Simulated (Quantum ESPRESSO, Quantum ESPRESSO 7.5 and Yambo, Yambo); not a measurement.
## InS (GaSe-type monolayer): G0W0 with Yambo, start to end

How does a plane-wave GW calculation on InS (GaSe-type monolayer) run from the first input to the gap?

Method: PBE and many-body steps on it, plane waves, in Quantum ESPRESSO 7.5 and Yambo 5.3.0.

Report form: the programs' logs are mostly left out.

### Step 1. The structure

The cell holds 4 atoms: 2 In and 2 S. Cell: a = 3.924 Å, b = 3.924 Å, c = 19.000 Å, α = 90.0°, β = 90.0°, γ = 120.0°. Vacuum lies along c.

The structure was relaxed with PBE. The runs that relaxed it are not among those shown.

### Step 2. Ground state

This step: Quantum ESPRESSO 7.5; DFT, PBE, plane waves, norm-conserving pseudopotentials.

The ground-state density comes first.

The input, pw.in:

```
&control
  calculation = 'scf'
  prefix = 'x'
  outdir = 'o'
  pseudo_dir = 'pseudo'
/
&system
  ibrav = 0
  nat = 4
  ntyp = 2
  ecutwfc = 80.0
  nbnd = 33
  force_symmorphic = .true.
/
&electrons
  conv_thr = 1e-10
  electron_maxstep = 80
  mixing_beta = 0.5
/
ATOMIC_SPECIES
  In 114.82 In.upf
  S 32.06 S.upf
CELL_PARAMETERS angstrom
  3.9239530144 -0.0000000001 0.0000000000
  -1.9619765071 3.3982429937 0.0000000000
  0.0000000000 0.0000000000 19.0000000000
ATOMIC_POSITIONS crystal
  In 0.3333333333 0.6666666667 0.5743625207
  In 0.3333333333 0.6666666667 0.4256374793
  S 0.6666666667 0.3333333333 0.6362320858
  S 0.6666666667 0.3333333333 0.3637679142
K_POINTS automatic
  9 9 1 0 0 0
```

On the command line:

```
$ OMP_NUM_THREADS=1 mpirun -n 4 pw.x -nk 4 -in pw.in > pw.out
```

It took 56 s on 4 MPI ranks of Arm Neoverse V1, shared host; peak memory 0.93 GiB; 3.7 min of CPU time.

Numbers from this step:

```yaml
total_energy: -11457.0917 eV
gap: 1.648 eV
k_of_the_valence_top: 0.1111, 0.1111, 0
k_of_the_conduction_bottom: 0, 0, 0
least_direct_gap: 1.732 eV
```

The gap is indirect, with the least direct gap 0.08 eV higher.

### Step 3. Bands along the symmetry lines

The cheap functional maps the bands first; the places of the edges decide which points the dearer methods must see.

The input, pw.in:

```
&control
  calculation = 'bands'
  prefix = 'x'
  outdir = 'o'
  pseudo_dir = 'pseudo'
/
&system
  ibrav = 0
  nat = 4
  ntyp = 2
  ecutwfc = 80.0
  nbnd = 33
  force_symmorphic = .true.
/
&electrons
  conv_thr = 1e-9
  electron_maxstep = 80
  diago_full_acc = .true.
  diago_thr_init = 5e-6
/
ATOMIC_SPECIES
  In 114.82 In.upf
  S 32.06 S.upf
CELL_PARAMETERS angstrom
  3.9239530144 -0.0000000001 0.0000000000
  -1.9619765071 3.3982429937 0.0000000000
  0.0000000000 0.0000000000 19.0000000000
ATOMIC_POSITIONS crystal
  In 0.3333333333 0.6666666667 0.5743625207
  In 0.3333333333 0.6666666667 0.4256374793
  S 0.6666666667 0.3333333333 0.6362320858
  S 0.6666666667 0.3333333333 0.3637679142
K_POINTS crystal
  25
  0.00000000 0.00000000 0.00000000 1
  0.06250000 0.00000000 0.00000000 1
  0.12500000 0.00000000 0.00000000 1
  0.18750000 0.00000000 0.00000000 1
  0.25000000 0.00000000 0.00000000 1
  0.31250000 0.00000000 0.00000000 1
  0.37500000 0.00000000 0.00000000 1
  0.43750000 0.00000000 0.00000000 1
  0.50000000 0.00000000 0.00000000 1
  0.47916667 0.04166667 0.00000000 1
  0.45833333 0.08333333 0.00000000 1
  0.43750000 0.12500000 0.00000000 1
  0.41666666 0.16666666 0.00000000 1
  0.39583333 0.20833333 0.00000000 1
  0.37500000 0.25000000 0.00000000 1
  0.35416666 0.29166666 0.00000000 1
  0.33333333 0.33333333 0.00000000 1
  0.29166666 0.29166666 0.00000000 1
  0.25000000 0.25000000 0.00000000 1
  0.20833333 0.20833333 0.00000000 1
  0.16666666 0.16666666 0.00000000 1
  0.12500000 0.12500000 0.00000000 1
  0.08333333 0.08333333 0.00000000 1
  0.04166667 0.04166667 0.00000000 1
  0.00000000 0.00000000 0.00000000 1
```

Run time: 35 s. Hardware: 4 MPI ranks; peak memory 0.71 GiB.

Numbers from this step:

| Property | Result |
| --- | --- |
| gap | 1.650 eV |
| k of the valence top | 0.0833, 0.0833, 0 |
| k of the conduction bottom | 0, 0, 0 |
| least direct gap | 1.732 eV |

The gap is 1.650 eV, +0.002 eV from the run before at this level.

The electronic bands at the labelled points (eV, zero at the top of the highest filled band):

```tsv
point	band 24	band 25	band 26	band 27	band 28	band 29	band 30	band 31
Γ	-0.84	-0.78	-0.78	-0.08	1.65	3.08	5.44	5.44
halfway	-1.83	-1.36	-1.24	-0.06	2.82	3.20	5.02	5.08
M	-1.80	-1.64	-1.61	-0.80	2.39	2.61	4.42	4.85
halfway	-2.39	-1.98	-1.46	-0.80	2.76	3.09	4.66	5.00
K	-2.96	-1.78	-1.39	-0.90	2.75	3.38	4.25	5.32
halfway	-1.83	-1.77	-1.63	-0.10	3.10	3.53	4.70	5.42
Γ	-0.84	-0.78	-0.78	-0.08	1.65	3.08	5.44	5.44
```

### Step 4. Empty states on the mesh, 6×6×1 mesh, 164 bands

The sums over transitions need many empty states on a uniform mesh; this step solves for them.

The input, pw.in:

```
&control
  calculation = 'nscf'
  prefix = 'x'
  outdir = 'o'
  pseudo_dir = 'pseudo'
/
&system
  ibrav = 0
  nat = 4
  ntyp = 2
  ecutwfc = 80.0
  nbnd = 164
  force_symmorphic = .true.
/
&electrons
  conv_thr = 1e-9
  electron_maxstep = 80
  diago_full_acc = .true.
  diago_thr_init = 5e-6
/
ATOMIC_SPECIES
  In 114.82 In.upf
  S 32.06 S.upf
CELL_PARAMETERS angstrom
  3.9239530144 -0.0000000001 0.0000000000
  -1.9619765071 3.3982429937 0.0000000000
  0.0000000000 0.0000000000 19.0000000000
ATOMIC_POSITIONS crystal
  In 0.3333333333 0.6666666667 0.5743625207
  In 0.3333333333 0.6666666667 0.4256374793
  S 0.6666666667 0.3333333333 0.6362320858
  S 0.6666666667 0.3333333333 0.3637679142
K_POINTS automatic
  6 6 1 0 0 0
```

It took 97 s on 4 MPI ranks; peak memory 1.6 GiB; 6.5 min of CPU time.

Numbers from this step:

```yaml
gap: 1.649 eV
k_of_the_valence_top: 0, 0.1667, 0
k_of_the_conduction_bottom: 0, 0, 0
least_direct_gap: 1.732 eV
k_points_computed: 7
lowest_point_of_the_top_converged_band_above_the_valence_top: 38.35 eV
```

On this mesh the gap is 1.649 eV.

### Step 5. Conversion and set-up

This step: Yambo 5.3.0; conversion and set-up on PBE, plane waves, norm-conserving pseudopotentials.

The states are converted to the many-body program's format and the q mesh is built.

On the command line:

```
$ (cd o/x.save; p2y > p2y.log; mv SAVE ../..); yambo > setup.log
```

### Step 6. Screening and self-energy, 6×6×1 mesh, 164 bands, screening to 108.8 eV

G0W0 replaces the xc potential by the self-energy, built once from these orbitals. Only a window of levels is corrected, while the sums run over the empty bands that the input names.

This step: G0W0 on PBE, plane waves, norm-conserving pseudopotentials.

The input, gw1.in:

```
HF_and_locXC
gw0
dyson
ppa
em1d
rim_cut
rim_w
RandQpts= 3000000
RandGvec= 100 RL
CUTGeo= "slab z"
RandGvecW= 9 RL
EXXRLvcs= 80 Ry
VXCRLvcs= 320 Ry
Chimod= "HARTREE"
% BndsRnXp
 1 | 164 |
%
NGsBlkXp= 8 Ry
% LongDrXp
 1 | 1 | 0 |
%
% GbndRnge
 1 | 164 |
%
DysSolver= "n"
ExtendOut
PPAPntXp= 27.21138 eV
% QPkrange
 2 | 2 | 26 | 29 |
 1 | 1 | 26 | 29 |
%
```

On the command line:

```
$ OMP_NUM_THREADS=1 mpirun -n 4 yambo -F gw1.in -J gw1 -C gw1 > gw1.log
```

This step gave:

```yaml
g0w0_gap_on_the_points_computed: 3.207 eV
starting_gap_on_the_mesh: 1.649 eV
k_of_the_valence_top: 0, 0.1667, 0
k_of_the_conduction_bottom: 0, 0, 0
least_direct_g0w0_gap_on_the_computed_points: 3.305 eV
z_at_the_valence_top: 0.7719
z_at_the_conduction_bottom: 0.7896
```

The gap on the mesh goes from 1.65 eV to 3.21 eV, a correction of +1.56 eV.

Limits: finite bands, cutoff and mesh; no spin-orbit coupling. v1 is the top filled band, c1 the lowest empty one. Levels before and after the correction, in eV, zero at the valence-band top of each column:

```tsv
	conduction bottom	valence top
Kohn-Sham	1.65	0.00
G0W0	3.21	0.00
```

```tsv
	level	energy (eV)
Kohn-Sham	Γ v2	-0.777
Kohn-Sham	Γ v1	-0.083
Kohn-Sham	Γ c1	1.649
Kohn-Sham	Γ c2	3.080
Kohn-Sham	(0 0.167 0) v2	-1.023
Kohn-Sham	(0 0.167 0) v1	0.000
Kohn-Sham	(0 0.167 0) c1	2.501
Kohn-Sham	(0 0.167 0) c2	3.768
G0W0	Γ v2	-0.679
G0W0	Γ v1	-0.098
G0W0	Γ c1	3.207
G0W0	Γ c2	4.663
G0W0	(0 0.167 0) v2	-0.952
G0W0	(0 0.167 0) v1	0.000
G0W0	(0 0.167 0) c1	4.173
G0W0	(0 0.167 0) c2	5.365
```

### Step 7. Where the time went

Times are wall times on the hardware named with each run, good to a factor of about two.

```tsv
step	time	memory (GiB)
ground state	56 s	0.93
bands along the symmetry lines	35 s	0.71
empty states on the mesh	97 s	1.6
```

### Step 8. Results

```
PBE gap              : 1.65 eV, indirect
G0W0 gap on the mesh : 3.21 eV
GW settings          : 6×6×1 mesh, 164 bands, screening to 108.8 eV, Godby-Needs plasmon pole
known limits         : not at the basis limit; no spin-orbit coupling
```

What this shows: G0W0 moves the gap on the mesh from 1.65 eV to 3.21 eV (+1.56 eV), with Z of 0.77 and 0.79 at the edges. Only 2 of the mesh's irreducible points were corrected, so a valley elsewhere could overtake. The dearest step here is «screening and self-energy». Bands and cutoff are finite, so the gap is not at the basis limit. The miss can reach some tenths of an eV and take either sign; the mesh is an error of its own. In the G0W0 run levels were corrected at 2 k points alone, so a gap called «on the mesh» is the least over those, and an edge elsewhere would be missed. The many-body steps are scalar-relativistic: spin-orbit coupling is not in them.

[Paths, hosts, dates, memory and timing lines, banners, echoed tables and standing remarks are left out of the program output.]

[Logs are printed without paths, hosts, clocks, repeated set-up lines and the standing remarks that a program may print on its own settings, such as how far it seeks lower states.]

[Runs of the session that timed out or met a known fault of the program may be left out.]

[Hosts, paths, dates, database ids (printed as entryN), source tags and the programs' standing remarks are cut or masked in the printed files.]
